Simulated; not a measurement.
## Lattice dynamics of CaBe2AsP (built on the sites of a database entry of CaBe2P2)

Wanted: phonon frequencies of CaBe2AsP (built on the sites of a database entry of CaBe2P2) and what follows from them.

Method: DFT r2SCAN, scalar-relativistic, plane waves, PAW.

The structure was built from a prototype and need not be the compound's stable phase.

## 1. Set-up

The structure is trigonal, space group P3m1 (No. 156). The conventional cell has a = 3.793 Å, b = 3.793 Å, c = 6.692 Å, α = 90.00°, β = 90.00°, γ = 120.00°. Nearest to Ca lie 3 As at 2.90 Å and 3 P at 2.90 Å. Nearest to Be lie 1 P at 2.27 Å and 3 As at 2.28 Å. Nearest to Be lie 1 As at 2.27 Å and 3 P at 2.28 Å. P has 4 Be at 2.27 to 2.28 Å and 3 Ca at 2.90 Å nearest. Nearest to As lie 4 Be at 2.27 to 2.28 Å and 3 Ca at 2.90 Å. Farther neighbours are not listed.

## 2. Bringing the structure to rest

The cell and atoms are relaxed, since residual forces and stress would shift the frequencies.

input.yaml reads:

```yaml
crystal:
  lattice:
    - [3.79255, 0.0, 0.0]
    - [-1.89628, 3.28445, 0.0]
    - [0.0, 0.0, 6.69217]
  atoms:
    - { symbol: Ca, position: [0.0, 0.0, 0.0] }
    - { symbol: Be, position: [0.66666667, 0.33333333, 0.37708886] }
    - { symbol: Be, position: [0.33333333, 0.66666667, 0.62291114] }
    - { symbol: P, position: [0.66666667, 0.33333333, 0.71560902] }
    - { symbol: As, position: [0.33333333, 0.66666667, 0.28439098] }
kpoints:
  mp_grid: { grid: [9, 9, 4] }
hamiltonian:
  xc: r2scan
scf:
  occupations: { method: gaussian, width: 0.02 }
output:
  forces: true
  stress: true
  eigenvalues: true
  write_density: true
  write_potential: true
  elf: true
  volumetric_format: npy
relax:
  adjacent_minimum: "off"
  f_tol: 0.005
  max_steps: 80
  cell: { stress_tol: 0.05 }
```

Launch:

```
dft run input.yaml --threads 8 --pin off --max-ram 14336MiB --backend cpu --events-out ev --progress --plain --runs-dir out
```

Numbers of over 12 decimals in the logs are rounded to 6 here.

Log:

```text
Engine: dft, aarch64-unknown-linux-gnu
Pseudopotentials: kind: paw
Pseudopotential: Ca, paw, valence charge 10, recommended cutoff 500 eV (meta_gga), Ca.paw
Pseudopotential: Be, paw, valence charge 2, recommended cutoff 500 eV (meta_gga), Be.paw
Pseudopotential: P, paw, valence charge 5, recommended cutoff 500 eV (meta_gga), P.paw
Pseudopotential: As, paw, valence charge 15, recommended cutoff 500 eV (meta_gga), As.paw
Functional definition: r2SCAN
  parameter k0 = 0.174
  parameter k1 = 0.065
  parameter a1 = 4.9479
  exchange = r2scan_x(k0 = k0, k1 = k1, a1 = a1)
  correlation = r2scan_c
Crystal: 5 atoms, lattice volume = 83.361 Å³
Basis set: ecut = 500 eV, 2065 PW (Γ), exchange–correlation on 120×120×200 points (64 copies of the dense FFT grid, shifted against one another)
Bands: 22, of which v1, the nominal top of the filled ones, is band 17 counted from 1 (16 counted from 0)
Symmetry: 6 space group operations
Space group: P3m1 (ITA 156), of the structure as read, at distance tolerance 4.4e-5 Å
k-points: 43 of 324 (time reversal used)
Non-local potential: Ca, projectors of the file, l = 0: 3, l = 1: 2, l = 2: 2
Non-local potential: Be, projectors of the file, l = 0: 2, l = 1: 2, l = 2: 1
Non-local potential: P, projectors of the file, l = 0: 2, l = 1: 2, l = 2: 2
Non-local potential: As, projectors of the file, l = 0: 2, l = 1: 2, l = 2: 3, l = 3: 1
PAW form: soft (Blöchl's): semilocal exchange-correlation on the pseudo side does not see the compensation charge
PAW frozen core: Ca, regenerated for the run's functional (the file was generated under x = pbe(κ = 0.804, μ = 0.219515), c = pbe(β = 0.066725))
PAW frozen core: Be, regenerated for the run's functional (the file was generated under x = pbe(κ = 0.804, μ = 0.219515), c = pbe(β = 0.066725))
PAW frozen core: P, regenerated for the run's functional (the file was generated under x = pbe(κ = 0.804, μ = 0.219515), c = pbe(β = 0.066725))
PAW frozen core: As, regenerated for the run's functional (the file was generated under x = pbe(κ = 0.804, μ = 0.219515), c = pbe(β = 0.066725))
PAW one-centre angular grid: Ca, 302 points (default); XC on 160 Gauss nodes
PAW one-centre angular grid: Be, 302 points (default); XC on 255 of its mesh's 2635 points in the sphere
PAW one-centre angular grid: P, 302 points (default); XC on 160 Gauss nodes
PAW one-centre angular grid: As, 590 points (default); XC on 160 Gauss nodes
Initial density: superposition of atomic densities (neutral atoms: chi_scale 0, normalization atom), corrected by the library's trained network
Initial wavefunctions: pseudopotential atomic-orbital guess
Functional: x = r2scan, c = r2scan; τ floored in thin density (d = 2e-4 eV/Å³)
SCF iter   1: F=—  HF=-7635.957708 eV  |F-HF|=—  |Δ(HF+E_count)|=         —  Δρ=5.66e-3  dr2=4.51e-2  dr2_τ=4.97e-2  ethr=1.77e-3  ⟨swp⟩=9.0  Hψ=5952  notcnv=0
preconditioner: auto → Resta (q_TF=auto, 2.350 Å⁻¹)  ε∞=4.3  [insulator: Δε(μ)=1.015 eV  Ē_g=8.908 eV  σ=0.020 eV  W_gap=1.00  n_scr=22 (ndim 8)  ℏωp=16.3 eV  f_vac=0.001  D(μ)=0.00/eV (n_scr^D=0)  ε∞_Penn≈4.3]
SCF iter   2: F=—  HF=-7636.087068 eV  |F-HF|=—  |Δ(HF+E_count)|=   1.29e-1  Δρ=3.26e-3  dr2=1.42e-2  dr2_τ=1.52e-4  ethr=1.33e-4  ⟨swp⟩=3.1  Hψ=2320  notcnv=0  defer=43
SCF iter   3: F=—  HF=-7636.085041 eV  |F-HF|=—  |Δ(HF+E_count)|=   2.03e-3  Δρ=1.04e-3  dr2=1.09e-3  dr2_τ=5.85e-5  ethr=4.18e-5  ⟨swp⟩=4.3  Hψ=1950  notcnv=0  defer=43
SCF iter   4: F=—  HF=-7636.084912 eV  |F-HF|=—  |Δ(HF+E_count)|=   1.29e-4  Δρ=3.56e-4  dr2=8.46e-5  dr2_τ=8.18e-6  ethr=3.22e-6  ⟨swp⟩=2.0  Hψ=1761  notcnv=0  defer=43
SCF iter   5: F=—  HF=-7636.084937 eV  |F-HF|=—  |Δ(HF+E_count)|=   2.47e-5  Δρ=9.35e-5  dr2=1.01e-5  dr2_τ=2.69e-7  ethr=2.49e-7  ⟨swp⟩=2.6  Hψ=1341  notcnv=0  defer=43
SCF iter   6: F=—  HF=-7636.084940 eV  |F-HF|=—  |Δ(HF+E_count)|=   3.55e-6  Δρ=2.07e-5  dr2=1.05e-6  dr2_τ=2.01e-8  ethr=2.98e-8  ⟨swp⟩=2.0  Hψ=1248  notcnv=0  defer=43
SCF iter   7: F=-7636.084940 eV  HF=-7636.084940 eV  |F-HF|=2.22e-9  |Δ(HF+E_count)|=   1.93e-7  Δρ=7.13e-6  dr2=5.55e-8  dr2_τ=7.44e-10  ethr=2.94e-10  ⟨swp⟩=15.6  Hψ=8427  notcnv=0
SCF 1 converged in 7 iterations: F = -7636.084940 eV  dr2 = 5.55e-8
  greatest PAW one-centre occupation: 0.999 electrons in one spin orbital (limit 2), on the As atom at site 4 (counted from 0), in its partial waves of l = 2
relax step   1: F+E_penalty+E_count = -7636.08494005 eV  Δ(F+E_penalty+E_count) = +0.000e0 eV  max|allowed force component| = 4.253e-1 eV/Å  Δτ_max = 0.0000 Å  P = +0.902 GPa  Ω = 83.361 Å³  (7 SCF iters, dr2 threshold 1.00e-7 eV, accepted)
Crystal: 5 atoms, lattice volume = 83.844 Å³
Basis set: ecut = 500 eV, 2071 PW (Γ), exchange–correlation on 120×120×200 points (64 copies of the dense FFT grid, shifted against one another)
Initial density: handed on by an earlier stage of this run
Initial wavefunctions: those handed on with the density
iter 1 solved again at ethr=1.25e-4 eV; its pass at ethr=3.10e-3 eV (dr2=4.27e-2 eV) is discarded
SCF iter   1: F=—  HF=-7636.029514 eV  |F-HF|=—  |Δ(HF+E_count)|=         —  Δρ=6.37e-3  dr2=4.69e-2  dr2_τ=6.16e-1  ethr=1.25e-4  ⟨swp⟩=1.9  Hψ=6658  notcnv=0
preconditioner: auto → Resta (q_TF=auto, 2.347 Å⁻¹)  ε∞=4.5  [insulator: Δε(μ)=0.790 eV  Ē_g=8.725 eV  σ=0.020 eV  W_gap=1.00  n_scr=22 (ndim 8)  ℏωp=16.2 eV  f_vac=0.001  D(μ)=0.00/eV (n_scr^D=0)  ε∞_Penn≈4.5]
SCF iter   2: F=—  HF=-7636.083134 eV  |F-HF|=—  |Δ(HF+E_count)|=   5.36e-2  Δρ=2.87e-3  dr2=8.48e-3  dr2_τ=8.70e-4  ethr=1.25e-4  ⟨swp⟩=3.1  Hψ=2107  notcnv=0
SCF iter   3: F=—  HF=-7636.081950 eV  |F-HF|=—  |Δ(HF+E_count)|=   1.18e-3  Δρ=8.58e-4  dr2=6.47e-4  dr2_τ=7.44e-5  ethr=2.49e-5  ⟨swp⟩=2.4  Hψ=1652  notcnv=0
SCF iter   4: F=—  HF=-7636.082079 eV  |F-HF|=—  |Δ(HF+E_count)|=   1.29e-4  Δρ=3.25e-4  dr2=8.62e-5  dr2_τ=7.86e-6  ethr=1.90e-6  ⟨swp⟩=2.6  Hψ=1529  notcnv=0
SCF iter   5: F=—  HF=-7636.082119 eV  |F-HF|=—  |Δ(HF+E_count)|=   4.03e-5  Δρ=6.65e-5  dr2=3.64e-6  dr2_τ=2.37e-7  ethr=2.53e-7  ⟨swp⟩=2.6  Hψ=1687  notcnv=0
SCF iter   6: F=—  HF=-7636.082119 eV  |F-HF|=—  |Δ(HF+E_count)|=   4.55e-7  Δρ=2.96e-5  dr2=6.42e-7  dr2_τ=2.61e-8  ethr=1.47e-9  ⟨swp⟩=13.0  Hψ=9137  notcnv=0
SCF iter   7: F=-7636.082119 eV  HF=-7636.082119 eV  |F-HF|=1.29e-8  |Δ(HF+E_count)|=   2.10e-7  Δρ=1.02e-5  dr2=1.08e-7  dr2_τ=4.96e-9  ethr=1.47e-9  ⟨swp⟩=10.6  Hψ=6876  notcnv=0
SCF 2 converged in 7 iterations: F = -7636.082119 eV  dr2 = 1.08e-7
  Residual-converged pass: ⟨swp⟩=1.0  Hψ=1118  notcnv=0  max |occ|·‖R‖ = 7.0e-9 eV (tolerance 1.0e-8 eV)  dr2=1.08e-7  dr2_τ=4.96e-9  dr2_onsite=3.74e-9  max |Δocc| = 1.3e-199
[...]
SCF iter   1: F=—  HF=-7636.064809 eV  |F-HF|=—  |Δ(HF+E_count)|=         —  Δρ=3.50e-3  dr2=1.50e-2  dr2_τ=2.01e-1  ethr=5.04e-5  ⟨swp⟩=2.3  Hψ=6184  notcnv=0
preconditioner: auto → Resta (q_TF=auto, 2.347 Å⁻¹)  ε∞=4.4  [insulator: Δε(μ)=0.956 eV  Ē_g=8.771 eV  σ=0.020 eV  W_gap=1.00  n_scr=22 (ndim 8)  ℏωp=16.2 eV  f_vac=0.000  D(μ)=0.00/eV (n_scr^D=0)  ε∞_Penn≈4.4]
SCF iter   2: F=—  HF=-7636.111584 eV  |F-HF|=—  |Δ(HF+E_count)|=   4.68e-2  Δρ=1.73e-3  dr2=3.56e-3  dr2_τ=2.28e-4  ethr=4.41e-5  ⟨swp⟩=2.8  Hψ=1943  notcnv=0
SCF iter   3: F=—  HF=-7636.110769 eV  |F-HF|=—  |Δ(HF+E_count)|=   8.15e-4  Δρ=4.68e-4  dr2=1.06e-4  dr2_τ=2.88e-5  ethr=1.05e-5  ⟨swp⟩=2.0  Hψ=1635  notcnv=0
SCF iter   4: F=—  HF=-7636.110846 eV  |F-HF|=—  |Δ(HF+E_count)|=   7.73e-5  Δρ=1.79e-4  dr2=2.06e-5  dr2_τ=3.62e-6  ethr=3.11e-7  ⟨swp⟩=2.7  Hψ=1830  notcnv=0
SCF iter   5: F=—  HF=-7636.110857 eV  |F-HF|=—  |Δ(HF+E_count)|=   1.12e-5  Δρ=3.36e-5  dr2=9.57e-7  dr2_τ=6.16e-8  ethr=6.06e-8  ⟨swp⟩=2.0  Hψ=1677  notcnv=0
SCF iter   6: F=—  HF=-7636.110858 eV  |F-HF|=—  |Δ(HF+E_count)|=   4.28e-7  Δρ=1.66e-5  dr2=1.88e-7  dr2_τ=1.48e-8  ethr=2.81e-9  ⟨swp⟩=2.0  Hψ=1634  notcnv=0
SCF iter   7: F=—  HF=-7636.110858 eV  |F-HF|=—  |Δ(HF+E_count)|=   9.78e-8  Δρ=4.50e-6  dr2=1.64e-8  dr2_τ=9.55e-10  ethr=5.52e-10  ⟨swp⟩=2.0  Hψ=1634  notcnv=0
SCF iter   8: F=—  HF=-7636.110858 eV  |F-HF|=—  |Δ(HF+E_count)|=   1.38e-8  Δρ=1.29e-6  dr2=1.49e-9  dr2_τ=1.39e-10  ethr=4.82e-11  ⟨swp⟩=2.0  Hψ=1309  notcnv=0
SCF iter   9: F=—  HF=-7636.110858 eV  |F-HF|=—  |Δ(HF+E_count)|=  7.50e-10  Δρ=3.64e-7  dr2=1.41e-10  dr2_τ=1.88e-11  ethr=4.38e-12  ⟨swp⟩=2.0  Hψ=1390  notcnv=0
SCF iter  10: F=-7636.110858 eV  HF=-7636.110858 eV  |F-HF|=0.00e0  |Δ(HF+E_count)|=  4.64e-11  Δρ=6.21e-8  dr2=2.83e-12  dr2_τ=2.48e-13  ethr=1.00e-12  ⟨swp⟩=7.6  Hψ=5185  notcnv=0
SCF 3 converged in 10 iterations: F = -7636.110858 eV  dr2 = 2.83e-12
relax step   3: F+E_penalty+E_count = -7636.11085769 eV  Δ(F+E_penalty+E_count) = -2.592e-2 eV  max|allowed force component| = 1.293e-1 eV/Å  Δτ_max = 0.0472 Å  P = +0.167 GPa  Ω = 83.925 Å³  energy of the carried Pulay correction = -5.394e-5 eV  (10 SCF iters, accepted)
[...]
relax step   4: F+E_penalty+E_count = -7636.11276662 eV  Δ(F+E_penalty+E_count) = -1.909e-3 eV  max|allowed force component| = 2.372e-2 eV/Å  Δτ_max = 0.0138 Å  P = +0.181 GPa  Ω = 83.887 Å³  energy of the carried Pulay correction = -5.038e-5 eV  (5 SCF iters, dr2 threshold 5.00e-7 eV, accepted)
[...]
relax step   5: F+E_penalty+E_count = -7636.11293029 eV  Δ(F+E_penalty+E_count) = -1.637e-4 eV  max|allowed force component| = 4.635e-3 eV/Å  Δτ_max = 0.0023 Å  P = +0.003 GPa  Ω = 84.069 Å³  energy of the carried Pulay correction = -6.767e-5 eV  (4 SCF iters, dr2 threshold 1.09e-7 eV, accepted)
Initial wavefunctions: pseudopotential atomic-orbital guess (no wavefunctions were taken with the density)
iter 1 solved again at ethr=1.04e-6 eV; its pass at ethr=3.10e-3 eV (dr2=3.54e-4 eV) is discarded
SCF iter   1: F=—  HF=-7636.112996 eV  |F-HF|=—  |Δ(HF+E_count)|=         —  Δρ=1.64e-5  dr2=9.06e-8  dr2_τ=2.55e-8  ethr=1.04e-6  ⟨swp⟩=3.0  Hψ=8294  notcnv=0
eigensolver tolerance schedule: the retry pair's looser diagonalisation over-reported the residual by 3905.07 of it (diagonalisation noise at an unbounded share of the residual, at the tolerance the schedule requests for it); recorded, not acted on — ethr = c·dr2/N_el stays at c = 1.0e-1
preconditioner: auto → Resta (q_TF=auto, 2.346 Å⁻¹)  ε∞=4.4  [insulator: Δε(μ)=0.942 eV  Ē_g=8.762 eV  σ=0.020 eV  W_gap=1.00  n_scr=22 (ndim 8)  ℏωp=16.2 eV  f_vac=0.000  D(μ)=0.00/eV (n_scr^D=0)  ε∞_Penn≈4.4]
SCF iter   2: F=—  HF=-7636.112998 eV  |F-HF|=—  |Δ(HF+E_count)|=   2.21e-6  Δρ=8.98e-6  dr2=3.73e-8  dr2_τ=9.53e-9  ethr=2.66e-10  ⟨swp⟩=3.0  Hψ=1919  notcnv=0
SCF iter   3: F=—  HF=-7636.112998 eV  |F-HF|=—  |Δ(HF+E_count)|=   2.46e-7  Δρ=3.80e-6  dr2=1.15e-8  dr2_τ=1.10e-9  ethr=1.10e-10  ⟨swp⟩=2.0  Hψ=1140  notcnv=0
SCF iter   4: F=—  HF=-7636.112998 eV  |F-HF|=—  |Δ(HF+E_count)|=   3.02e-8  Δρ=7.68e-7  dr2=1.34e-10  dr2_τ=9.38e-11  ethr=3.39e-11  ⟨swp⟩=2.0  Hψ=1280  notcnv=0
SCF iter   5: F=-7636.112998 eV  HF=-7636.112998 eV  |F-HF|=4.55e-12  |Δ(HF+E_count)|=   2.64e-9  Δρ=6.75e-8  dr2=2.72e-12  dr2_τ=4.38e-13  ethr=1.00e-12  ⟨swp⟩=7.7  Hψ=4994  notcnv=0
SCF 6 converged in 5 iterations: F = -7636.112998 eV  dr2 = 2.72e-12
relax step   6: F+E_penalty+E_count = -7636.11299843 eV  Δ(F+E_penalty+E_count) = -6.814e-5 eV  max|allowed force component| = 4.655e-3 eV/Å  Δτ_max = 0.0000 Å  P = +0.003 GPa  Ω = 84.069 Å³  stress off target by 7.70e-3 GPa  SCF on the basis re-selected at this cell (its energy is not comparable with the rows above)  (5 SCF iters)
basis re-selected at this cell: Δ(F+E_penalty+E_count) = -6.814e-5 eV, ΔP = +0.000 GPa vs the last step (what re-selecting the basis moved, of the pressure what is left beyond the Pulay correction that the steps carried, after the strain that the cell walked since its last selection, with what the two solves' SCF thresholds leave and, on support functions, any second-order correction that the steps lacked; it is no m [...]
SCF converged after 5 iterations
Free energy (F): -7636.112998 eV
Harris-Foulkes:  -7636.112998 eV  (|F-HF|=4.55e-12)
Internal energy: -7636.112998 eV  (E = F + TS)
E sigma→0 (E₀):  -7636.112998 eV
Fermi energy:    8.790589 eV
--- Per-component energies (eV) ---
  E_band       = -377.845160
  E_kinetic    = 493.060211
  E_local      = -3003.121854  (includes V_loc(G=0)·N_el)
  E_nonlocal   = -565.418008
  E_hartree    = 1459.363124
  E_xc         = -308.739903
  E_vxc        = -389.673841  (∫ρ·V_xc dr)
  E_paw        = -3409.226813  (= ΣΔE_a)
  E_vpaw       = 148.006015  (= ΣTr[D̂ρ^β])
  E_aug_tail   = -0.000011  (compensation charges beyond the density's cutoff)
  E_vtau       = 20.576044  (kinetic-family band-sum trace: ∫τ·v_τ [+ j·A + Jᵃ·Aᵃ] dr)
  E_ewald      = -2300.236775
  E_core_change = -1.792969  (= ΣΔE_core)
  E_smearing   = -0.000000  (= −TS)
  E_closure    = -0.000000  (closes the sum)
  Σ components = -7636.112998   (vs F -7636.112998, Δ=0.00e0)
--- Forces (eV/Å), atoms counted from 1 ---
  atom   1  Ca    -0.00000000     0.00000000    -0.00030834
  atom   2  Be    -0.00000000     0.00000000     0.00307840
  atom   3  Be     0.00000000    -0.00000000    -0.00185622
  atom   4  P     -0.00000000     0.00000000    -0.00465528
  atom   5  As    -0.00000000     0.00000000     0.00374063
  max |Σ_I F_I| component: 8.02e-7 eV/Å
--- Stress (GPa, compression-positive) ---
        0.007703      -0.000000       0.000000
       -0.000000       0.007703      -0.000000
        0.000000      -0.000000      -0.005024
  P = ⅓ Tr σ = 0.0035 GPa (0.035 kbar)
--- Band table (eV; the first three rows and the last of 43) ---
  k-point 0: bands = [... 13 lower, 6.4366, 7.8554, 8.3197, 8.3197, 10.0007, 11.1620, 11.1620, 11.1905, ... 1 higher]
  k-point 1: bands = [... 13 lower, 6.5482, 6.6699, 8.0003, 8.0003, 10.4581, 11.3002, 11.3002, 11.4517, ... 1 higher]
  k-point 2: bands = [... 13 lower, 6.7050, 6.7050, 7.6757, 7.6757, 10.5816, 11.1900, 11.1900, 11.6722, ... 1 higher]
  k-point 42: bands = [... 13 lower, 3.3451, 4.7029, 5.6923, 5.8514, 10.6787, 10.8200, 13.0063, 13.3114, ... 1 higher]
--- Relaxed structure (5 steps of the walk, 4 accepted, 1 SCFs on fresh bases) ---
  F+E_penalty+E_count = -7636.11299843 eV   max|allowed force component| = 4.655e-3 eV/Å   (the final SCF, on the basis selected at the relaxed cell)
  cell:  # Å, volume = 84.0687 Å³
    - [3.807878, 2.8984158993778494e-6, 0]
    - [-1.903941, 3.297717, 0]
    - [0, 0, 6.694798]
  atoms:
    - { symbol: Ca, position: [0, 0, -0.00579808] }
    - { symbol: Be, position: [0.666667, 0.333333, 0.382349] }
    - { symbol: Be, position: [0.333333, 0.666667, 0.627358] }
    - { symbol: P, position: [0.666667, 0.333333, 0.715717] }
    - { symbol: As, position: [0.333333, 0.666667, 0.280374] }
```

The job ended after 20 s (8 threads of Arm Neoverse V1, shared host; peak memory 0.71 GiB; 2.4 min of CPU time).

The steps of the relaxation:

```csv
step,energy less that of the first step (eV),largest force component (eV/Å),pressure (GPa),volume (Å³)
1,0.0000,0.4253,0.90,83.36
2,0.0028,0.6829,0.33,83.84
3,-0.0259,0.1293,0.17,83.92
4,-0.0278,0.0237,0.18,83.89
5,-0.0280,0.0046,0.00,84.07
6*,-0.0281,0.0047,0.00,84.07
```

Relaxation steps marked * repeat the geometry before them on a plane-wave basis chosen anew for their cell, so energy and pressure can jump there. Relaxation step 2 was tried and not accepted.

The run keeps the 6 symmetry operations that it works with, so distortions that break them were not tested.

```csv
"conventional cell, symmetrised",before,after,change
a (Å),3.793,3.808,+0.4 %
b (Å),3.793,3.808,+0.4 %
c (Å),6.692,6.695,+0.0 %
volume (Å³/atom),16.67,16.81,+0.8 %
```

The atoms that moved most (Å, as changes of fractional coordinates times the final cell):

```csv
atom,dx,dy,dz,length
Ca1,0.000,0.000,-0.039,0.039
Be2,0.000,0.000,0.035,0.035
Be3,0.000,0.000,0.030,0.030
As5,0.000,0.000,-0.027,0.027
```

Final coordinates:

```xyz
5
Lattice="3.8079 0.0000 0.0000 -1.9039 3.2977 0.0000 0.0000 0.0000 6.6948" Properties=species:S:1:pos:R:3 pbc="T T T"
Ca    0.0000    0.0000   -0.0388
Be    1.9039    1.0992    2.5598
Be    0.0000    2.1985    4.2000
P     1.9039    1.0992    4.7916
As    0.0000    2.1985    1.8770
```

This step gave:

```yaml
pressure: 0.003461 GPa
gap_on_the_k_mesh: 0.9423 eV
volume_per_atom: 16.81 Å³
direct_gap_on_mesh: 1.681 eV
```

ELF in the ac plane at fractional y = 0.333, with atoms of Be and P within 0.2 Å of it. It is the smooth field of the valence electrons, not physical close to the nuclei.

Ten even steps from '_' (0.00) to '@' (0.86), each cell a mean:
```
__......____..--++****==::__
__________..--##%%%%%%##==::
..______..--##@@@@@@@@@@%%++
==..__..--##@@@@@@@@@@@@@@%%
**--..::++%%@@@@%%**##@@@@@@
%%++--==##@@@@##::__..++@@@@
%%++--==##@@@@**..____==@@@@
%%++--==##@@@@##::__..++@@@@
##==::--**%%@@%%##****%%@@%%
++--..::==**%%@@@@@@@@@@%%##
--::....::==**%%@@@@@@%%##++
::::::::::--==**%%@@%%##++--
----------------------------
++++++++++++==::______..--==
##******####**::______..++##
%%########%%##==..____::##%%
%%########%%%%++::....==##%%
%%########%%##++--::--==####
############**==--::::==++##
************++--::....::==++
--------------..........::--
..............__________....
__......____________________
__..::..______....::::..____
```
Columns run along a (3.8 Å), rows up along c (6.7 Å). Atoms in or near the plane, at fractional coordinates: Be at (0.67, 0.38), P at (0.67, 0.72).

Electrostatic potential energy in the ac plane at fractional y = 0.333, with atoms of Be and P within 0.2 Å of it. With pseudopotentials it is smooth inside the atoms' cores, unlike the true potential.

Ten even steps from '_' (-47 eV) to '@' (10 eV), each cell a mean:
```
@@%%%%%%%%@@@@@@@@@@@@@@@@@@
@@%%%%%%@@@@@@@@@@@@@@@@@@@@
@@@@@@@@@@@@@@@@@@@@@@@@@@@@
@@@@@@@@@@@@@@%%##**##%%@@@@
@@@@@@@@@@@@%%**--..::++%%@@
@@@@@@@@@@@@##--______..**%%
@@@@@@@@@@@@##::________++%%
@@@@@@@@@@@@##--______::**%%
@@@@@@@@@@@@%%**--..::++%%@@
@@@@@@@@@@@@@@%%##**##%%@@@@
@@@@@@@@@@@@@@@@@@%%%%@@@@@@
@@@@@@@@@@@@@@@@%%%%%%@@@@@@
@@@@@@@@@@@@@@%%**++++##@@@@
@@@@@@@@@@@@%%**--::::++%%@@
@@@@@@@@@@@@%%++::__..==%%@@
@@@@@@@@@@@@%%**--::--++%%@@
@@@@%%@@@@@@@@%%**++**##@@@@
@@@@%%@@@@@@@@@@%%%%%%@@@@@@
@@@@@@@@@@@@@@@@@@@@@@@@@@@@
@@@@@@@@@@@@@@@@@@@@@@@@@@@@
@@@@@@@@@@@@@@@@@@@@@@@@@@@@
@@@@@@@@@@@@@@@@@@@@@@@@@@@@
@@%%%%%%@@@@@@@@@@@@@@@@@@@@
%%%%%%%%%%@@@@@@@@@@@@@@@@@@
```
Columns run along a (3.8 Å; values clipped at the 3rd and 97th percentile), rows up along c (6.7 Å). Atoms in or near the plane, at fractional coordinates: Be at (0.67, 0.38), P at (0.67, 0.72).

(Continued in part 2 of 3.)

[Logs are printed without paths, hosts, clocks, repeated set-up lines and the standing remarks that a program may print on its own settings, such as how far it seeks lower states.]

[Hosts, paths, dates, database ids (printed as entryN), source tags and the programs' standing remarks are cut or masked in the printed files.]
